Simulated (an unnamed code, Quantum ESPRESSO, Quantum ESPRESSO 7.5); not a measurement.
## The work function of Ir(100), 5 layers, one monolayer of P on bridge sites, level by level

How much energy does it take to lift an electron out of Ir(100), 5 layers, one monolayer of P on bridge sites, and how far do the settings matter?

Main program and level: Quantum ESPRESSO 7.5; plane-wave DFT, PBE, GBRV ultrasoft pseudopotentials (geometry and cross-check by the unnamed code with PAW datasets; geometry under PBE).

## 1. Starting point

The cell holds 6 atoms: 5 Ir and 1 P. Cell: a = 2.715 Å, b = 2.715 Å, c = 26.680 Å, α = 90.0°, β = 90.0°, γ = 90.0°. It derives from Ir. Vacuum lies along c.

## 2. Relaxation with the unnamed code

A relaxation in the unnamed code fixes the structure of this slab for the runs on it.

input.yaml reads:

```yaml
crystal:
  lattice:
    - [2.7152900398, 0.0, 0.0]
    - [0.0, 2.7152900398, 0.0]
    - [0.0, 0.0, 26.68]
  atoms:
    - { symbol: Ir, position: [0.0, 0.0, 0.3110944528] }
    - { symbol: Ir, position: [0.5, 0.5, 0.3830584708] }
    - { symbol: Ir, position: [0.0, 0.0, 0.4550224888] }
    - { symbol: Ir, position: [0.5, 0.5, 0.5269865067] }
    - { symbol: Ir, position: [0.0, 0.0, 0.5989505247] }
    - { symbol: P, position: [0.5, 0.0, 0.6767383614] }
kpoints:
  mp_grid: { grid: [10, 10, 1] }
hamiltonian:
  xc: pbe
scf:
  occupations: { method: fermi_dirac, width: 0.1 }
  convergence: { dr2_threshold: 1.0e-08 }
efield:
  axis: 3
  dipole_correction: true
  ramp_position: 0.97
  ramp_width: 0.04
relax:
  f_tol: 0.01
  constraints: [{ sites: [0, 1, 2] }]
output:
  write_potential: true
  write_density: true
  volumetric_format: npy
```

Started as:

```
$ dft run input.yaml --threads 4 --pin off --max-ram 8192MiB --backend cpu --events-out ev --progress --plain --runs-dir out
```

Numbers of over 12 decimals in the logs are rounded to 6 here.

What it wrote:

```text
Engine: dft, aarch64-unknown-linux-gnu
Pseudopotentials: kind: paw
Pseudopotential: Ir, paw, valence charge 17, recommended cutoff 420 eV (normal), Ir.paw
Pseudopotential: P, paw, valence charge 5, recommended cutoff 420 eV (normal), P.paw
Functional definition: PBE
  parameter kappa = 0.804
  parameter beta = 0.066725
  exchange = pbe_x(kappa = kappa, mu = beta*pi^2/3)
  correlation = pbe_c(beta = beta)
Crystal: 6 atoms, lattice volume = 196.706 Å³
Basis set: ecut = 420 eV, 3917 PW (Γ), exchange–correlation on 40×40×360 points (8 copies of the dense FFT grid, shifted against one another)
Bands: 54, of which v1, the nominal top of the filled ones, is band 45 counted from 1 (44 counted from 0)
Symmetry: 4 space group operations
Space group: Pmm2 (ITA 25), of the structure as read, at distance tolerance 5.8e-5 Å
k-points: 36 of 100
Non-local potential: Ir, projectors of the file, l = 0: 3, l = 1: 2, l = 2: 2, l = 3: 1
Non-local potential: P, projectors of the file, l = 0: 2, l = 1: 2, l = 2: 2
PAW form: soft (Blöchl's): semilocal exchange-correlation on the pseudo side does not see the compensation charge
PAW one-centre angular grid: Ir, 590 points (default); XC on 64 Gauss nodes
PAW one-centre angular grid: P, 110 points (default); XC on 64 Gauss nodes
Initial density: superposition of atomic densities (neutral atoms: chi_scale 0, normalization atom), corrected by the library's trained network
Initial wavefunctions: pseudopotential atomic-orbital guess
Functional: x = pbe(κ = 0.804, μ = 0.219515), c = pbe(β = 0.066725)
SCF iter   1: F=—  HF=-60430.761590 eV  |F-HF|=—  |Δ(HF+E_count)|=         —  Δρ=1.59e-2  dr2=1.55e1  ethr=1.77e-3  p=0.059 e·Å  D=5.40e-2 V/Å  ΔV_dip=-1.44 eV  dr2_dipole=6.85e0  V_vac-E_F(+/−)=3.85/5.29 eV  ⟨swp⟩=8.2  Hψ=8727  notcnv=0
efield: sawtooth ramp at fractional position 0.9700 (set: `efield.ramp_position`, or a place that a band, a saddle search or an elastic batch's reference lends), width 0.0400; the density the first Hamiltonian is built on has a dipole p = 0.059 e·Å; the dipole correction subtracts the counter field D = 5.40e-2 V/Å, which shifts the + side's vacuum level by -1.44 eV against the − side's; the planar-averaged density in the ramp window peaks in size at 1.4e-5 e/Å³
preconditioner: auto → LDOS  [metal: Δε(μ)=0.012 eV  Ē_g=6.220 eV  σ=0.100 eV  W_gap=0.03  n_scr=40 (ndim 8)  ℏωp=18.7 eV  f_vac=0.510  D(μ)=6.40/eV (n_scr^D=48)  β→1.0]
SCF iter   2: F=—  HF=-60430.539900 eV  |F-HF|=—  |Δ(HF+E_count)|=   2.22e-1  Δρ=4.22e-3  dr2=7.37e-2  ethr=1.77e-3  p=0.025 e·Å  D=2.32e-2 V/Å  ΔV_dip=-0.62 eV  dr2_dipole=1.30e-2  V_vac-E_F(+/−)=4.88/5.50 eV  ⟨swp⟩=2.5  Hψ=2411  notcnv=0  defer=6
SCF iter   3: F=—  HF=-60430.540531 eV  |F-HF|=—  |Δ(HF+E_count)|=   6.30e-4  Δρ=2.98e-3  dr2=5.94e-2  ethr=8.18e-5  p=0.032 e·Å  D=2.93e-2 V/Å  ΔV_dip=-0.78 eV  dr2_dipole=1.35e-2  V_vac-E_F(+/−)=4.70/5.48 eV  ⟨swp⟩=3.1  Hψ=3862  notcnv=0  defer=6
SCF iter   4: F=—  HF=-60430.532020 eV  |F-HF|=—  |Δ(HF+E_count)|=   8.51e-3  Δρ=5.91e-4  dr2=2.47e-3  ethr=6.60e-5  p=0.029 e·Å  D=2.65e-2 V/Å  ΔV_dip=-0.71 eV  dr2_dipole=1.71e-4  V_vac-E_F(+/−)=4.84/5.55 eV  ⟨swp⟩=2.0  Hψ=2877  notcnv=0  defer=6
SCF iter   5: F=—  HF=-60430.531819 eV  |F-HF|=—  |Δ(HF+E_count)|=   2.01e-4  Δρ=1.86e-4  dr2=1.98e-4  ethr=2.75e-6  p=0.029 e·Å  D=2.68e-2 V/Å  ΔV_dip=-0.72 eV  dr2_dipole=5.75e-6  V_vac-E_F(+/−)=4.84/5.56 eV  ⟨swp⟩=2.6  Hψ=3198  notcnv=0  defer=6
SCF iter   6: F=—  HF=-60430.531804 eV  |F-HF|=—  |Δ(HF+E_count)|=   1.49e-5  Δρ=5.81e-5  dr2=1.26e-5  ethr=2.20e-7  p=0.030 e·Å  D=2.72e-2 V/Å  ΔV_dip=-0.73 eV  dr2_dipole=2.87e-7  V_vac-E_F(+/−)=4.84/5.57 eV  ⟨swp⟩=2.7  Hψ=3295  notcnv=0  defer=6
SCF iter   7: F=—  HF=-60430.531768 eV  |F-HF|=—  |Δ(HF+E_count)|=   3.55e-5  Δρ=2.49e-5  dr2=2.00e-6  ethr=1.40e-8  p=0.030 e·Å  D=2.74e-2 V/Å  ΔV_dip=-0.73 eV  dr2_dipole=2.07e-8  V_vac-E_F(+/−)=4.84/5.57 eV  ⟨swp⟩=2.7  Hψ=3249  notcnv=0  defer=6
SCF iter   8: F=—  HF=-60430.531540 eV  |F-HF|=—  |Δ(HF+E_count)|=   2.28e-4  Δρ=9.00e-6  dr2=6.07e-7  ethr=2.22e-9  p=0.030 e·Å  D=2.75e-2 V/Å  ΔV_dip=-0.73 eV  dr2_dipole=2.39e-9  V_vac-E_F(+/−)=4.84/5.58 eV  ⟨swp⟩=2.6  Hψ=3242  notcnv=0  defer=6
SCF iter   9: F=—  HF=-60430.531540 eV  |F-HF|=—  |Δ(HF+E_count)|=   2.63e-7  Δρ=2.64e-6  dr2=5.94e-8  ethr=6.74e-10  p=0.030 e·Å  D=2.75e-2 V/Å  ΔV_dip=-0.73 eV  dr2_dipole=6.70e-10  V_vac-E_F(+/−)=4.84/5.58 eV  ⟨swp⟩=2.2  Hψ=2611  notcnv=0  defer=6
SCF iter  10: F=-60430.531540 eV  HF=-60430.531540 eV  |F-HF|=3.01e-8  |Δ(HF+E_count)|=   3.06e-8  Δρ=8.57e-7  dr2=1.91e-9  ethr=1.11e-11  p=0.030 e·Å  D=2.75e-2 V/Å  ΔV_dip=-0.73 eV  dr2_dipole=3.28e-13  V_vac-E_F(+/−)=4.84/5.58 eV  ⟨swp⟩=10.7  Hψ=14274  notcnv=0
SCF 1 converged in 10 iterations: F = -60430.531540 eV  dr2 = 1.91e-9
  greatest PAW one-centre occupation: 1.000 electrons in one spin orbital (limit 2), on the Ir atom at site 2 (counted from 0), in its partial waves of l = 0
relax step   1: F+E_penalty+E_count = -60430.53154039 eV  Δ(F+E_penalty+E_count) = +0.000e0 eV  max|allowed force component| = 1.499e0 eV/Å  Δτ_max = 0.0000 Å  (10 SCF iters, accepted)
Initial density: handed on by an earlier stage of this run
Initial wavefunctions: those handed on with the density
iter 1 solved again at ethr=5.13e-4 eV; its pass at ethr=3.10e-3 eV (dr2=4.62e-1 eV) is discarded
SCF iter   1: F=—  HF=-60430.654454 eV  |F-HF|=—  |Δ(HF+E_count)|=         —  Δρ=7.92e-3  dr2=5.37e-1  ethr=5.13e-4  p=0.030 e·Å  D=2.75e-2 V/Å  ΔV_dip=-0.73 eV  dr2_dipole=2.58e-1  V_vac-E_F(+/−)=4.87/5.61 eV  ⟨swp⟩=1.7  Hψ=7900  notcnv=0  defer=3
efield: sawtooth ramp at fractional position 0.9700 (set: `efield.ramp_position`, or a place that a band, a saddle search or an elastic batch's reference lends), width 0.0400; the density the first Hamiltonian is built on has a dipole p = 0.030 e·Å; the dipole correction subtracts the counter field D = 2.75e-2 V/Å, which shifts the + side's vacuum level by -0.73 eV against the − side's; the planar-averaged density in the ramp window peaks in size at 5.9e-7 e/Å³
eigensolver tolerance schedule calibrated: the retry pair's looser diagonalisation under-reported the residual by θ = 0.14 (0.18/decade); ethr = c·dr2/N_el runs at the constant in force after the calibration composes with the one it found (an armed cap, an earlier calibration), c = 3.1e-2
preconditioner: auto → LDOS  [metal: Δε(μ)=0.060 eV  Ē_g=6.253 eV  σ=0.100 eV  W_gap=0.15  n_scr=40 (ndim 8)  ℏωp=18.7 eV  f_vac=0.507  D(μ)=6.12/eV (n_scr^D=40)  β→1.0]
[...]
SCF iter   3: F=—  HF=-60430.665910 eV  |F-HF|=—  |Δ(HF+E_count)|=   2.56e-3  Δρ=1.02e-3  dr2=5.17e-3  ethr=1.14e-5  p=0.023 e·Å  D=2.11e-2 V/Å  ΔV_dip=-0.56 eV  dr2_dipole=5.99e-5  V_vac-E_F(+/−)=5.00/5.56 eV  ⟨swp⟩=2.3  Hψ=3537  notcnv=0  defer=6
SCF iter   4: F=—  HF=-60430.664492 eV  |F-HF|=—  |Δ(HF+E_count)|=   1.42e-3  Δρ=2.16e-4  dr2=1.91e-4  ethr=3.39e-6  p=0.023 e·Å  D=2.13e-2 V/Å  ΔV_dip=-0.57 eV  dr2_dipole=6.18e-5  V_vac-E_F(+/−)=5.00/5.57 eV  ⟨swp⟩=2.9  Hψ=3639  notcnv=0  defer=6
SCF iter   5: F=—  HF=-60430.664492 eV  |F-HF|=—  |Δ(HF+E_count)|=   3.11e-7  Δρ=4.43e-5  dr2=9.22e-6  ethr=1.25e-7  p=0.023 e·Å  D=2.10e-2 V/Å  ΔV_dip=-0.56 eV  dr2_dipole=4.08e-6  V_vac-E_F(+/−)=5.01/5.57 eV  ⟨swp⟩=2.2  Hψ=3447  notcnv=0  defer=6
SCF iter   6: F=—  HF=-60430.664229 eV  |F-HF|=—  |Δ(HF+E_count)|=   2.63e-4  Δρ=1.92e-5  dr2=2.25e-6  ethr=6.04e-9  p=0.023 e·Å  D=2.09e-2 V/Å  ΔV_dip=-0.56 eV  dr2_dipole=4.25e-7  V_vac-E_F(+/−)=5.01/5.57 eV  ⟨swp⟩=3.2  Hψ=3967  notcnv=0  defer=6
SCF iter   7: F=—  HF=-60430.664229 eV  |F-HF|=—  |Δ(HF+E_count)|=   7.58e-8  Δρ=4.60e-6  dr2=7.31e-8  ethr=1.47e-9  p=0.023 e·Å  D=2.09e-2 V/Å  ΔV_dip=-0.56 eV  dr2_dipole=1.97e-8  V_vac-E_F(+/−)=5.01/5.57 eV  ⟨swp⟩=2.2  Hψ=2961  notcnv=0  defer=6
SCF iter   8: F=-60430.664229 eV  HF=-60430.664229 eV  |F-HF|=1.89e-8  |Δ(HF+E_count)|=   7.50e-8  Δρ=1.76e-6  dr2=7.83e-9  ethr=6.55e-12  p=0.023 e·Å  D=2.09e-2 V/Å  ΔV_dip=-0.56 eV  dr2_dipole=1.63e-9  V_vac-E_F(+/−)=5.01/5.57 eV  ⟨swp⟩=11.1  Hψ=15382  notcnv=0
SCF 3 converged in 8 iterations: F = -60430.664229 eV  dr2 = 7.83e-9
relax step   3: F+E_penalty+E_count = -60430.66422934 eV  Δ(F+E_penalty+E_count) = -3.424e-2 eV  max|allowed force component| = 3.249e-1 eV/Å  Δτ_max = 0.1654 Å  (8 SCF iters, accepted)
[...]
relax step   4: F+E_penalty+E_count = -60430.67040774 eV  Δ(F+E_penalty+E_count) = -6.178e-3 eV  max|allowed force component| = 4.671e-2 eV/Å  Δτ_max = 0.0447 Å  (7 SCF iters, accepted)
SCF iter   1: F=—  HF=-60430.670797 eV  |F-HF|=—  |Δ(HF+E_count)|=         —  Δρ=2.03e-4  dr2=1.49e-4  ethr=4.07e-7  p=0.024 e·Å  D=2.21e-2 V/Å  ΔV_dip=-0.59 eV  dr2_dipole=4.35e-5  V_vac-E_F(+/−)=4.98/5.57 eV  ⟨swp⟩=3.1  Hψ=4473  notcnv=0  defer=9
efield: sawtooth ramp at fractional position 0.9700 (set: `efield.ramp_position`, or a place that a band, a saddle search or an elastic batch's reference lends), width 0.0400; the density the first Hamiltonian is built on has a dipole p = 0.024 e·Å; the dipole correction subtracts the counter field D = 2.21e-2 V/Å, which shifts the + side's vacuum level by -0.59 eV against the − side's; the planar-averaged density in the ramp window peaks in size at 2.5e-7 e/Å³
preconditioner: auto → LDOS  [metal: Δε(μ)=0.026 eV  Ē_g=6.354 eV  σ=0.100 eV  W_gap=0.06  n_scr=40 (ndim 8)  ℏωp=18.7 eV  f_vac=0.511  D(μ)=5.86/eV (n_scr^D=22)  β→1.0]
SCF iter   2: F=—  HF=-60430.670799 eV  |F-HF|=—  |Δ(HF+E_count)|=   2.04e-6  Δρ=1.07e-4  dr2=5.55e-5  ethr=1.66e-7  p=0.024 e·Å  D=2.19e-2 V/Å  ΔV_dip=-0.58 eV  dr2_dipole=3.39e-7  V_vac-E_F(+/−)=4.99/5.57 eV  ⟨swp⟩=2.0  Hψ=3181  notcnv=0  defer=9
SCF iter   3: F=—  HF=-60430.670757 eV  |F-HF|=—  |Δ(HF+E_count)|=   4.21e-5  Δρ=4.62e-5  dr2=1.17e-5  ethr=6.16e-8  p=0.024 e·Å  D=2.21e-2 V/Å  ΔV_dip=-0.59 eV  dr2_dipole=1.12e-7  V_vac-E_F(+/−)=4.98/5.57 eV  ⟨swp⟩=3.1  Hψ=3605  notcnv=0  defer=9
SCF iter   4: F=—  HF=-60430.670753 eV  |F-HF|=—  |Δ(HF+E_count)|=   3.81e-6  Δρ=1.00e-5  dr2=5.16e-7  ethr=1.30e-8  p=0.024 e·Å  D=2.20e-2 V/Å  ΔV_dip=-0.59 eV  dr2_dipole=2.50e-8  V_vac-E_F(+/−)=4.98/5.57 eV  ⟨swp⟩=2.6  Hψ=3177  notcnv=0  defer=9
SCF iter   5: F=—  HF=-60430.670524 eV  |F-HF|=—  |Δ(HF+E_count)|=   2.29e-4  Δρ=1.94e-6  dr2=1.39e-8  ethr=5.73e-10  p=0.024 e·Å  D=2.20e-2 V/Å  ΔV_dip=-0.59 eV  dr2_dipole=9.70e-10  V_vac-E_F(+/−)=4.98/5.57 eV  ⟨swp⟩=2.5  Hψ=3278  notcnv=0  defer=9
SCF iter   6: F=-60430.670524 eV  HF=-60430.670524 eV  |F-HF|=6.10e-9  |Δ(HF+E_count)|=   1.62e-8  Δρ=6.38e-7  dr2=1.45e-9  ethr=1.11e-11  p=0.024 e·Å  D=2.20e-2 V/Å  ΔV_dip=-0.59 eV  dr2_dipole=7.19e-11  V_vac-E_F(+/−)=4.98/5.57 eV  ⟨swp⟩=10.7  Hψ=14366  notcnv=0
SCF 5 converged in 6 iterations: F = -60430.670524 eV  dr2 = 1.45e-9
relax step   5: F+E_penalty+E_count = -60430.67052374 eV  Δ(F+E_penalty+E_count) = -1.160e-4 eV  max|allowed force component| = 3.775e-4 eV/Å  Δτ_max = 0.0041 Å  (6 SCF iters, accepted)
NSCF: frozen V_eff on 36 k-points
the band table was solved once a step of the walk had ended and its energy, with any forces and stress, was formed, with the checks that follow a solve (9087 applications of the Hamiltonian). They found nothing against the state; the energy, forces and stress were not computed again (output.eigenvalues in the input reference)
WARN: The input density's exchange-correlation potential varies sharply where the density is thin. Do not read a vacuum level from v_tot or v_xc, or from such a field of the output density. On a cell that repeats whose density bears no net charge and no dipole along the vacuum's axis use v_es (v_loc + v_h of the components); under efield.dipole_correction with no amplitude use v_es + v_field, which holds any external [...]
SCF converged after 6 iterations
Free energy (F): -60430.670524 eV
Harris-Foulkes:  -60430.670524 eV  (|F-HF|=6.10e-9)
Internal energy: -60430.475286 eV  (E = F + TS)
E sigma→0 (E₀):  -60430.572905 eV
Entropy (-TS):   -0.195237 eV (-32.540 meV/atom)
Fermi energy:    7.038708 eV
Dipole field:    D = 0.022016 V/Å  (p = 0.023933 e·Å, saw-weighted, corrected)
Work function:   Φ+ = 4.9824 eV   Φ− = 5.5697 eV
Levels:          The Fermi level and band energies are counted from a zero that moves with the ramp; work functions are not
--- Per-component energies (eV) ---
  E_band       = -1975.322840
  E_kinetic    = 3181.744085
  E_local      = -170037.690149  (includes V_loc(G=0)·N_el)
  E_nonlocal   = 398.066409
  E_hartree    = 83603.161320
  E_xc         = -1398.605368
  E_vxc        = -1557.538949  (∫ρ·V_xc dr)
  E_paw        = -46686.621374  (= ΣΔE_a)
  E_vpaw       = -1167.381858  (= ΣTr[D̂ρ^β])
  E_aug_tail   = 0.000284  (compensation charges beyond the density's cutoff)
  E_efield     = 0.000263  (sawtooth field / dipole correction)
  E_vefield    = 1.154889  (∫n·V_field dr)
  E_ewald      = 70509.469245
  E_smearing   = -0.195237  (= −TS)
  E_closure    = 0.000000  (closes the sum)
  Σ components = -60430.670524   (vs F -60430.670524, Δ=0.00e0)
--- Forces (eV/Å), atoms counted from 1 ---
  atom   1  Ir     0.00000000     0.00000000     0.54373403
  atom   2  Ir    -0.00000000     0.00000000    -0.90859780
  atom   3  Ir     0.00000000     0.00000000     0.36584336
  atom   4  Ir    -0.00000000     0.00000000    -0.00037463
  atom   5  Ir    -0.00000000     0.00000000    -0.00037750
  atom   6  P     -0.00000000     0.00000000    -0.00023089
  max |Σ_I F_I| component: 3.44e-6 eV/Å
--- Band table (eV; the first three rows and the last of 36) ---
  k-point 0: bands = [... 41 lower, 6.1348, 6.1462, 6.6844, 6.7908, 6.9568, 7.2028, 7.7088, 8.0442, ... 5 higher]
  k-point 1: bands = [... 41 lower, 6.0501, 6.0776, 6.2661, 6.7017, 6.7245, 7.2862, 7.4390, 7.8247, ... 5 higher]
  k-point 2: bands = [... 41 lower, 5.8866, 5.9552, 5.9648, 6.3766, 6.8537, 6.9764, 7.1969, 7.8450, ... 5 higher]
  k-point 35: bands = [... 41 lower, 7.5268, 8.1002, 8.5607, 8.5778, 8.7413, 8.8497, 8.9822, 9.3405, ... 5 higher]
--- Relaxed structure (5 steps of the walk, 5 accepted, 0 SCFs on fresh bases) ---
  F+E_penalty+E_count = -60430.67052374 eV   max|allowed force component| = 3.775e-4 eV/Å
  atoms:
    - { symbol: Ir, position: [0.0, 0.0, 0.3110944528] }
    - { symbol: Ir, position: [0.500000, 0.500000, 0.3830584708] }
    - { symbol: Ir, position: [0.0, 0.0, 0.455022] }
    - { symbol: Ir, position: [0.500000, 0.500000, 0.528017] }
    - { symbol: Ir, position: [6.6930079850784784e-18, 0.0, 0.603041] }
    - { symbol: P, position: [0.500000, 0.0, 0.674156] }
```

The job ended after 43 s (4 threads of Arm Neoverse V1, shared host; peak memory 0.67 GiB).

The steps of the relaxation:

| step | energy less that of the first step (eV) | largest force component (eV/Å) |
| --- | --- | --- |
| 1 | 0.0000 | 1.4990 |
| 2 | -0.0984 | 0.5247 |
| 3 | -0.1327 | 0.3249 |
| 4 | -0.1389 | 0.0467 |
| 5 | -0.1390 | 0.0004 |

Forces are held to the 4 operations that the run works with; a distortion that breaks them can't arise in this run.

The atoms that moved most (Å):

| atom | dx | dy | dz | length |
| --- | --- | --- | --- | --- |
| Ir5 | 0.000 | 0.000 | 0.109 | 0.109 |
| P6 | 0.000 | 0.000 | -0.069 | 0.069 |
| Ir4 | 0.000 | 0.000 | 0.027 | 0.027 |

The relaxation lowers the energy by 23 meV an atom. Held were the atoms numbered 1, 2 and 3; the forces quoted are those on the free ones.

This step gave:

* free energy: -60430.6705 eV
* energy at zero smearing: -60430.5729 eV
* smearing term TS: 0.1952 eV
* Fermi energy: 7.039 eV
* symmetry operations: 4
* work function of the upper face: 4.982 eV
* work function of the lower face: 5.570 eV
* dipole along the normal: 0.02393 e·Å

(Part 1 of 7 ends here.)

[Logs are printed without paths, hosts, clocks, repeated set-up lines and the standing remarks that a program may print on its own settings, such as how far it seeks lower states.]

[Hosts, paths, dates, database ids (printed as entryN), source tags and the programs' standing remarks are cut or masked in the printed files.]

[Maps of the electrostatic potential energy from the unnamed code leave out the sawtooth potential of an applied field or a dipole correction, so their vacuum need not be flat; planar profiles and work functions include it.]
